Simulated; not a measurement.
### Stack of 1T-SiSTe under 1T-TiS2, unshifted in a perpendicular field

The cell holds 6 atoms: 1 Te, 1 Si, 3 S and 1 Ti. Cell: a = 3.433 Å, b = 3.433 Å, c = 26.641 Å, α = 90.0°, β = 90.0°, γ = 120.0°. Regions: layer 1: 1T-SiSTe, 3 atoms (1 Te, 1 Si and 1 S); layer 2: 1T-TiS2, 3 atoms (2 S and 1 Ti). Vacuum lies along c.

```
method                                     : plane-wave DFT, PBE-D3(BJ), built-in PAW (and 1 further level or step)
program                                    : unnamed code
settings of one run                        : cutoff 420 eV, 18×18×1 k-mesh, smearing width 0.02585 eV, 2 layers, stack of 1T-SiSTe under 1T-TiS2, unshifted
cost                                       : 8 runs, 16 min in all on 2 threads of Arm Neoverse N1, shared host (the runs of this entry)
notes                                      : The program’s warnings: xc potential rough in thin density. There is no gap over 0.03 eV, with or without the field. The main runs have no spin polarisation; a magnetic state could lie lower and would change these results. Spin-orbit coupling is left out, which matters for the bands of elements this heavy.
gap without field                          : none
work function, upper face                  : 5.72 eV
step between the vacuum levels             : 1.60 eV
equivalent conductor thickness, atoms held : 10.9 Å
```

The induced dipole equals that of a perfect conductor 10.92 Å thick, while the outer atoms lie 8.64 Å apart. The two faces differ: the vacuum level above lies 1.60 eV higher than the one below.

[Logs are printed without paths, hosts, clocks, repeated set-up lines and the standing remarks that a program may print on its own settings, such as how far it seeks lower states.]

[Hosts, paths, dates, database ids (printed as entryN), source tags and the programs' standing remarks are cut or masked in the printed files.]

[Maps of the electrostatic potential energy from the program leave out the sawtooth potential of an applied field or a dipole correction, so their vacuum need not be flat; planar profiles and work functions include it.]
